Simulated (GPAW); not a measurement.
# Ballistic transport through a Rh chain with a Se atom bridging one bond, from relaxation to T(E)

How well does a Rh chain with a Se atom bridging one bond conduct once its atoms have relaxed, and how much do cheaper levels lose?

Method: GPAW LCAO, PAW setups; relaxation of the junction within the symmetry of its start, lead ends held, in the first sound run; inputs show where later runs differ, in GPAW 26.7.0.

**1. The starting structure**

The cell holds 17 atoms: 16 Rh and 1 Se. Its edges and angles: a = 9.000 Å, b = 9.000 Å, c = 37.000 Å, α = 90.0°, β = 90.0°, γ = 90.0°. Regions: left lead, 8 atoms (8 Rh); channel, 1 atom (1 Se); right lead, 8 atoms (8 Rh). Vacuum lies along a and b. The structure is stacked along c, and the current runs across the ab planes.

**2. Relaxing the atoms**

Transmission follows bond lengths closely, so the atoms between the held lead ends are relaxed first, within whatever symmetry the start has.

Input file run.py:

```python
import json
from ase import Atoms
from ase.constraints import FixAtoms
from ase.optimize import BFGS
from gpaw import GPAW, FermiDirac

device = Atoms(
    ['Rh', 'Rh', 'Rh', 'Rh', 'Rh', 'Rh', 'Rh', 'Rh', 'Se', 'Rh', 'Rh', 'Rh', 'Rh', 'Rh', 'Rh', 'Rh', 'Rh'],
    positions=[
        [4.50000, 4.50000, 1.15000],
        [4.50000, 4.50000, 3.45000],
        [4.50000, 4.50000, 5.75000],
        [4.50000, 4.50000, 8.05000],
        [4.50000, 4.50000, 10.35000],
        [4.50000, 4.50000, 12.65000],
        [4.50000, 4.50000, 14.95000],
        [4.50000, 4.50000, 17.25000],
        [6.40166, 4.50000, 18.50000],
        [4.50000, 4.50000, 19.75000],
        [4.50000, 4.50000, 22.05000],
        [4.50000, 4.50000, 24.35000],
        [4.50000, 4.50000, 26.65000],
        [4.50000, 4.50000, 28.95000],
        [4.50000, 4.50000, 31.25000],
        [4.50000, 4.50000, 33.55000],
        [4.50000, 4.50000, 35.85000]],
    cell=[[9.0, 0.0, 0.0], [0.0, 9.0, 0.0], [0.0, 0.0, 37.0]],
    pbc=True)

device.set_constraint(FixAtoms([0, 1, 2, 3, 4, 5, 6, 10, 11, 12, 13, 14, 15, 16]))
device.calc = GPAW(mode='lcao', basis='dzp', xc='PBE', h=0.18,
                   kpts={'size': (1, 1, 2), 'gamma': True},
                   symmetry={'tolerance': 1e-3, 'extra_ids': [1, 1, 1, 1, 1, 1, 1, 0, 0, 0, 1, 1, 1, 1, 1, 1, 1]},
                   occupations=FermiDirac(0.1), maxiter=250,
                   mixer=dict(beta=0.1, nmaxold=8, weight=100.0),
                   convergence=dict(density=0.0001), txt='relax.txt')
path = []
opt = BFGS(device, maxstep=0.15)
opt.attach(lambda: path.append((device.get_potential_energy(), device.positions.tolist(), device.get_forces().tolist())))
relaxed = bool(opt.run(fmax=0.05, steps=50))
json.dump(dict(relaxed=relaxed, path=path, positions=device.positions.tolist(), moments=device.get_magnetic_moments().tolist(),
               forces=device.get_forces(apply_constraint=False).tolist()), open('result.json', 'w'))
```

The run is started by

```console
> OMP_NUM_THREADS=1 OPENBLAS_NUM_THREADS=1 python run.py
```

What it wrote:

```text
Step          Energy          fmax
BFGS:    0      -59.704904        1.341170
BFGS:    1      -59.739650        0.716224
BFGS:    2      -59.755465        0.269234
BFGS:    3      -59.757802        0.195357
BFGS:    4      -59.759894        0.114201
BFGS:    5      -59.760094        0.111306
BFGS:    6      -59.678887        1.741991
BFGS:    7      -59.760362        0.078333
BFGS:    8      -59.760493        0.104799
BFGS:    9      -59.760944        0.124323
BFGS:   10      -59.759601        0.263553
BFGS:   11      -59.762866        0.146979
BFGS:   12      -59.763512        0.084452
BFGS:   13      -59.763652        0.076217
BFGS:   14      -59.763728        0.077144
BFGS:   15      -59.763468        0.206839
[...]
BFGS:   30      -59.835381        1.038235
BFGS:   31      -59.885018        1.138412
BFGS:   32      -59.950685        1.125794
BFGS:   33      -60.027071        0.979520
BFGS:   34      -60.099015        0.737427
BFGS:   35      -60.159114        0.425780
BFGS:   36      -60.187704        0.081777
BFGS:   37      -60.188711        0.039549
```

The job ended after 1.6 h (1 thread of Arm Neoverse V1, shared host; peak memory 2 GiB).

Step by step (22 of 38):

```tsv
step	energy less that of the first step (eV)	largest force (eV/Å)
1	0.0000	1.3412
3	-0.0451	0.2692
5	-0.0467	0.1142
6	-0.0472	0.1113
8	-0.0474	0.0783
10	-0.0485	0.1243
12	-0.0489	0.1470
13	-0.0506	0.0845
15	-0.0498	0.0771
17	-0.0496	0.1977
19	-0.0504	0.0988
20	-0.0504	0.0727
22	-0.0504	0.1123
24	-0.0507	0.1317
26	-0.0515	0.1923
27	-0.0590	0.9208
29	-0.0769	0.6898
31	-0.1277	1.0382
33	-0.2354	1.1258
34	-0.3047	0.9795
36	-0.4194	0.4258
38	-0.4383	0.0395
```

The atoms that moved most (Å):

```tsv
atom	dx	dy	dz	length
Se9	-1.357	0.000	0.000	1.357
Rh8	-1.216	0.000	-0.227	1.237
Rh10	-1.216	0.000	0.227	1.237
```

The relaxed structure:

```cif
data_structure
_symmetry_space_group_name_H-M 'P 1'
_symmetry_Int_Tables_number 1
_cell_length_a 9.0000
_cell_length_b 9.0000
_cell_length_c 37.0000
_cell_angle_alpha 90.000
_cell_angle_beta 90.000
_cell_angle_gamma 90.000
_cell_volume 2997.00
loop_
_atom_site_label
_atom_site_type_symbol
_atom_site_fract_x
_atom_site_fract_y
_atom_site_fract_z
_atom_site_occupancy
Rh1 Rh 0.50000 0.50000 0.03108 1
Rh2 Rh 0.50000 0.50000 0.09324 1
Rh3 Rh 0.50000 0.50000 0.15541 1
Rh4 Rh 0.50000 0.50000 0.21757 1
Rh5 Rh 0.50000 0.50000 0.27973 1
Rh6 Rh 0.50000 0.50000 0.34189 1
Rh7 Rh 0.50000 0.50000 0.40405 1
Rh8 Rh 0.36492 0.50000 0.46008 1
Se9 Se 0.56049 0.50000 0.50000 1
Rh10 Rh 0.36492 0.50000 0.53992 1
Rh11 Rh 0.50000 0.50000 0.59595 1
Rh12 Rh 0.50000 0.50000 0.65811 1
Rh13 Rh 0.50000 0.50000 0.72027 1
Rh14 Rh 0.50000 0.50000 0.78243 1
Rh15 Rh 0.50000 0.50000 0.84459 1
Rh16 Rh 0.50000 0.50000 0.90676 1
Rh17 Rh 0.50000 0.50000 0.96892 1
```

The relaxation lowered the energy of the cell by 0.438 eV (energies extrapolated to zero smearing; the optimiser's log prints free energies). The largest force left on a free atom is 0.040 eV/Å.

**3. GPAW, dzp**

Localised orbitals split the wire into layers that couple to their neighbours alone, which is what the Green's function method needs; double zeta with polarisation is the usual level for numbers.

This step: GPAW LCAO, PAW setups; Landauer transmission from Green's functions with principal layers (ASE), zero bias (GPAW 26.7.0).

Input file run.py:

```python
import json
import numpy as np
from ase import Atoms
from ase.transport.calculators import TransportCalculator
from gpaw import GPAW, FermiDirac
from gpaw.lcao.tools import get_lcao_hamiltonian
from scipy.linalg import eigh

# The junction with lead layers at both ends, along the third cell vector
device = Atoms(
    ['Rh', 'Rh', 'Rh', 'Rh', 'Rh', 'Rh', 'Rh', 'Rh', 'Se', 'Rh', 'Rh', 'Rh', 'Rh', 'Rh', 'Rh', 'Rh', 'Rh'],
    positions=[
        [4.50000, 4.50000, 1.15000],
        [4.50000, 4.50000, 3.45000],
        [4.50000, 4.50000, 5.75000],
        [4.50000, 4.50000, 8.05000],
        [4.50000, 4.50000, 10.35000],
        [4.50000, 4.50000, 12.65000],
        [4.50000, 4.50000, 14.95000],
        [3.28428, 4.50000, 17.02306],
        [5.04445, 4.50000, 18.50000],
        [3.28428, 4.50000, 19.97694],
        [4.50000, 4.50000, 22.05000],
        [4.50000, 4.50000, 24.35000],
        [4.50000, 4.50000, 26.65000],
        [4.50000, 4.50000, 28.95000],
        [4.50000, 4.50000, 31.25000],
        [4.50000, 4.50000, 33.55000],
        [4.50000, 4.50000, 35.85000]],
    cell=[[9.0, 0.0, 0.0], [0.0, 9.0, 0.0], [0.0, 0.0, 37.0]],
    pbc=True)

# One principal layer of the lead: the first 5 atoms of the device
lead = Atoms(
    ['Rh', 'Rh', 'Rh', 'Rh', 'Rh'],
    positions=[
        [4.50000, 4.50000, 1.15000],
        [4.50000, 4.50000, 3.45000],
        [4.50000, 4.50000, 5.75000],
        [4.50000, 4.50000, 8.05000],
        [4.50000, 4.50000, 10.35000]],
    cell=[[9.0, 0.0, 0.0], [0.0, 9.0, 0.0], [0.0, 0.0, 11.5]],
    pbc=True)

settings = dict(mode='lcao', basis='dzp', xc='PBE', h=0.2,
                occupations=FermiDirac(0.1), maxiter=250,
                mixer=dict(beta=0.1, nmaxold=8, weight=100.0),
                convergence=dict(density=0.0001))
energies = np.arange(-2, 2 + 1e-9, 0.025)
eta = 0.0001
n1, n2 = 1, 1
# k and -k transmit alike, so half of the mesh across the current serves
mesh = [(i, j) for i in range(n1) for j in range(n2) if (i, j) <= (-i % n1, -j % n2)]
weights = np.array([1 if (i, j) == (-i % n1, -j % n2) else 2 for i, j in mesh]) / (n1 * n2)


def ground_state(atoms, size, txt):
    atoms.calc = GPAW(kpts={'size': size, 'gamma': True}, symmetry={'tolerance': 1e-3}, txt=txt, **settings)
    atoms.get_potential_energy()
    return atoms.calc.get_fermi_level()


def blocks(atoms, fermi, points, nz, cells):
    """H - E_F S and S between cell 0 and the cells above it, at each point across the current."""
    kz = np.arange(nz) / nz
    calc = atoms.calc.fixed_density(kpts=[(*k, z) for k in points for z in kz], symmetry='off', txt=None)
    H, S = get_lcao_hamiltonian(calc)
    H = (H - fermi * S).reshape(len(H), len(points), nz, *S.shape[1:])
    S = S.reshape(H.shape[1:])
    phases = [np.exp(-2j * np.pi * kz * R) / nz for R in cells]
    return [(np.einsum('skzij,z->ksij', H, p), np.einsum('kzij,z->kij', S, p)) for p in phases]


def pair(a, b):
    return np.block([[a, b], [b.T.conj(), a]])


def count_channels(h, s, cells, nk=240):
    """Half the number of times that the lead's bands cross each energy, unfolded to its shortest repeat."""
    b = len(h) // cells
    bands = []
    for k in (np.arange(nk + 1) + 0.5) / nk:
        hk, sk = h[:b, :b].copy(), s[:b, :b].copy()
        for R in range(1, cells):
            phase, block = np.exp(2j * np.pi * k * R), slice(R * b, (R + 1) * b)
            hk += h[:b, block] * phase + (h[:b, block] * phase).T.conj()
            sk += s[:b, block] * phase + (s[:b, block] * phase).T.conj()
        w, u = eigh(sk)
        x = u[:, w > 1e-5] / w[w > 1e-5]**0.5  # drop near-dependent combinations
        bands.append(np.r_[eigh(x.T.conj() @ hk @ x, eigvals_only=True), [1e9] * (w <= 1e-5).sum()])
    below = np.array(bands)[:, :, None] < energies
    return (below[1:] != below[:-1]).sum((0, 1)) / 2


fermi_lead = ground_state(lead, (1, 1, 10), 'lead.txt')
fermi_device = ground_state(device, (1, 1, 2), 'device.txt')
T, channels, eigen, tail, misfit, shifts = [], [], [], 0.0, 0.0, []
for first in range(0, len(mesh), 384):
    points = [(i / n1, j / n2) for i, j in mesh[first:first + 384]]
    (H0k, S0k), (H1k, S1k), (H2k, _) = blocks(lead, fermi_lead, points, 5, range(3))
    [(Hk, Sk)] = blocks(device, fermi_device, points, 2, [0])
    tail = max(tail, abs(H2k).max())
    for H0, S0, H1, S1, H, S in zip(H0k, S0k, H1k, S1k, Hk, Sk):
        n = len(S0)
        # Shift the lead onto the potential of the device's first layer
        shift = ((H[:, 0, 0] - H0[:, 0, 0]) / S0[0, 0]).real.mean()
        shifts.append(shift)
        misfit = max(misfit, abs(H[:, :n, :n] - H0 - shift * S0).max())
        Tk, Ck, Ek = [], [], []
        for s in range(len(H)):
            t = s % len(H0)  # a lead without moments serves both spins
            h1, s1 = pair(H0[t] + shift * S0, H1[t] + shift * S1), pair(S0, S1)
            leads = dict(h1=h1, s1=s1, energies=energies, eta=eta, eta1=eta, eta2=eta)
            calc = TransportCalculator(h=H[s], s=S, eigenchannels=3, **leads)
            Tk.append(calc.get_transmission())
            Ek.append(np.sort(calc.eigenchannels_ne, axis=0)[::-1])
            Ck.append(count_channels(h1, s1, 10))
        T.append(Tk)
        channels.append(Ck)
        eigen.append(Ek)
T, channels = np.array(T), np.array(channels)
mean, open_channels = np.einsum('kse,k->se', T, weights), np.einsum('kse,k->se', channels, weights)

print(f'basis functions: device {len(S)}, principal layer {n}')
print(f'Fermi level: lead {fermi_lead:.4f} eV, device {fermi_device:.4f} eV; lead shifted by {np.mean(shifts):.4f} eV')
print(f'largest coupling past the next layer {tail:.2e} eV, largest misfit of the first layer {misfit:.3f} eV')
print('  E-E_F (eV)   ' + 'T (one spin)  channels')
for e, t, c in zip(energies, mean.T, open_channels.T):
    print(f'{e:10.3f}  ', *[f'{x:11.4e}' for x in t], *[f'{x:9.4f}' for x in c])

kT = 8.617333e-5 * 300
fine = np.linspace(energies[0], energies[-1], 4001)
both = np.exp(np.interp(fine, energies, np.log(np.maximum(mean.sum(0) * 2 / len(mean), 1e-30))))
fermi = lambda mu: 1 / (1 + np.exp(np.clip((fine - mu) / kT, -200, 200)))
slope = fermi(0) * (1 - fermi(0)) / kT
G = np.trapezoid(both * slope, fine) / 2
seebeck = -np.trapezoid(both * slope * fine, fine) / (2 * G * 300) * 1e6
print(f'conductance at 300 K: {G:.5g} G0 a cell; thermopower {seebeck:.4g} uV/K')
bias = [0.1, 0.2, 0.5, 1.0, 1.5, 2.0]
current = [38.74 * np.trapezoid(both * (fermi(V / 2) - fermi(-V / 2)), fine) for V in bias]
for V, I in zip(bias, current):
    print(f'current from the zero-bias T(E) at {V} V: {I:.5g} uA')
zero = abs(energies).argmin()
json.dump(dict(energies=energies.tolist(), T=mean.tolist(), channels=open_channels.tolist(), G=G, seebeck=seebeck,
               bias=bias, current=current, tail=tail, misfit=misfit, shift=np.mean(shifts), n_device=len(S), n_lead=n,
               fermi=[fermi_lead, fermi_device], energy=device.get_potential_energy(),
               moments=device.get_magnetic_moments().tolist(), mesh=mesh, weights=weights.tolist(),
               T_k=T[:, :, zero].tolist(), eigen=np.array(eigen[0]).tolist()), open('result.json', 'w'))
```

What it wrote:

```text
basis functions: device 445, principal layer 135
Fermi level: lead -3.7264 eV, device -3.5871 eV; lead shifted by 0.0002 eV
largest coupling past the next layer 2.07e-04 eV, largest misfit of the first layer 0.076 eV
  E-E_F (eV)   T (one spin)  [channel counts left out]
    -2.000    1.0334e+00
    -1.975    1.0447e+00
    -1.950    1.0537e+00
    -1.925    1.0599e+00
    -1.900    1.0629e+00
    -1.875    1.0622e+00
    -1.850    1.0574e+00
    -1.825    1.0485e+00
    -1.800    1.0353e+00
    -1.775    1.0180e+00
    -1.750    9.9681e-01
    -1.725    9.7213e-01
    -1.700    9.4441e-01
    -1.675    9.1413e-01
    -1.650    8.8179e-01
    -1.625    8.4782e-01
[...]
1.825    1.0784e-01
     1.850    1.0273e-01
     1.875    9.8509e-02
     1.900    9.5373e-02
     1.925    9.3601e-02
     1.950    9.3592e-02
     1.975    9.5944e-02
     2.000    1.0158e-01
conductance at 300 K: 2.0671 G0 a cell; thermopower 10.33 uV/K
current from the zero-bias T(E) at 0.1 V: 16.001 uA
current from the zero-bias T(E) at 0.2 V: 31.472 uA
current from the zero-bias T(E) at 0.5 V: 73.392 uA
current from the zero-bias T(E) at 1.0 V: 134.37 uA
current from the zero-bias T(E) at 1.5 V: 183.73 uA
current from the zero-bias T(E) at 2.0 V: 225.51 uA
```

Elapsed: 7.2 min, on 1 thread; peak memory 1.5 GiB.

This step gave:

| Quantity | Value |
| --- | --- |
| conductance | 2.067 G₀ |
| largest coupling past the next principal layer | 2.07e-4 eV |
| largest misfit of the first principal layer | 0.07552 eV |
| shift that aligns the lead | 1.75e-4 eV |
| basis functions of the junction | 445 |
| basis functions of a principal layer | 135 |
| transmission at the Fermi level (one spin) | 2.018 |

One spin. Transmission, zone mean against energy, zero at the Fermi level:

```tsv
energy (eV)	transmission, zone mean
-2.000	1.03
-1.900	1.06
-1.800	1.04
-1.700	0.944
-1.600	0.813
-1.500	0.665
-1.400	0.511
-1.300	0.345
-1.200	0.567
-1.100	1.39
-1.000	1.45
-0.950	1.70
-0.900	1.32
-0.800	1.42
-0.700	1.50
-0.600	1.57
-0.500	1.72
-0.400	1.93
-0.300	2.19
-0.200	2.31
-0.175	2.31
-0.100	2.30
0.000	2.02
0.075	2.18
0.100	1.23
0.200	1.26
0.300	1.20
0.400	1.13
0.500	1.07
0.600	1.00
0.700	0.927
0.800	0.824
0.900	0.697
1.000	0.607
1.100	0.446
1.200	0.371
1.300	0.312
1.400	0.251
1.500	0.218
1.600	0.178
1.700	0.143
1.800	0.114
1.900	0.0954
2.000	0.102
```

Not self-consistent under bias; the bias window is split evenly. The current through one cell, from the zero-bias transmission by bias:

```tsv
bias (V)	current through one cell, from the zero-bias transmission (μA)
0.100	16.0
0.200	31.5
0.500	73.4
1.000	134
1.500	184
2.000	226
```

Transmission of the three most open eigenchannels against energy, zero at the Fermi level:

```tsv
energy (eV)	channel 1	channel 2	channel 3
-2.000	0.805	0.141	0.0869
-1.900	0.767	0.181	0.115
-1.800	0.695	0.211	0.129
-1.700	0.602	0.222	0.121
-1.600	0.507	0.211	0.0939
-1.500	0.425	0.178	0.0622
-1.400	0.356	0.120	0.0354
-1.300	0.298	0.0294	0.0174
-1.200	0.320	0.239	0.00798
-1.100	0.776	0.504	0.0628
-1.000	0.882	0.340	0.117
-0.900	0.899	0.142	0.126
-0.800	0.986	0.173	0.172
-0.700	0.995	0.227	0.212
-0.600	0.990	0.292	0.244
-0.500	0.994	0.429	0.266
-0.400	0.997	0.628	0.285
-0.300	0.993	0.883	0.296
-0.200	0.991	0.980	0.323
-0.100	0.992	0.989	0.310
0.000	0.979	0.768	0.265
0.100	0.970	0.211	0.0389
0.200	0.962	0.166	0.127
0.300	0.953	0.127	0.112
0.400	0.942	0.0937	0.0862
0.500	0.926	0.0670	0.0646
0.600	0.902	0.0479	0.0463
0.700	0.857	0.0347	0.0296
0.800	0.782	0.0240	0.0148
0.900	0.680	0.0147	0.00228
1.000	0.600	0.00625	6.0e-4
1.100	0.446	3.7e-6	3.3e-10
1.200	0.371	3.7e-6	1.5e-12
1.300	0.312	3.7e-6	1.6e-12
1.400	0.251	3.7e-6	1.6e-12
1.500	0.218	3.7e-6	1.6e-12
1.600	0.178	3.8e-6	1.6e-12
1.700	0.143	3.8e-6	1.6e-12
1.800	0.114	3.8e-6	1.6e-12
1.900	0.0954	3.9e-6	1.6e-12
2.000	0.102	4.0e-6	1.7e-12
```

Couplings past the next layer reach 2.1e-4 eV, small enough to drop; the matrix elements of the cell's first layer differ from the bulk lead's by up to 0.076 eV. That layer keeps its own values in the calculation, and only beyond it is the lead taken as perfect. The Fermi levels of lead and junction count from different zeros of potential, one for each periodic cell; with both set to zero, the small remaining shift is what aligns them. By hand: G = 2.067 × 77.48 μS = 160 μS, a resistance of 6.24 kΩ; at 0.1 V a linear junction would pass 16.0 μA, and the integral over the bias window gives 16.0 μA.

(Continued in part 2 of 3.)

[Logs are printed without paths, hosts, clocks, repeated set-up lines and the standing remarks that a program may print on its own settings, such as how far it seeks lower states.]

[Hosts, paths, dates, database ids (printed as entryN), source tags and the programs' standing remarks are cut or masked in the printed files.]
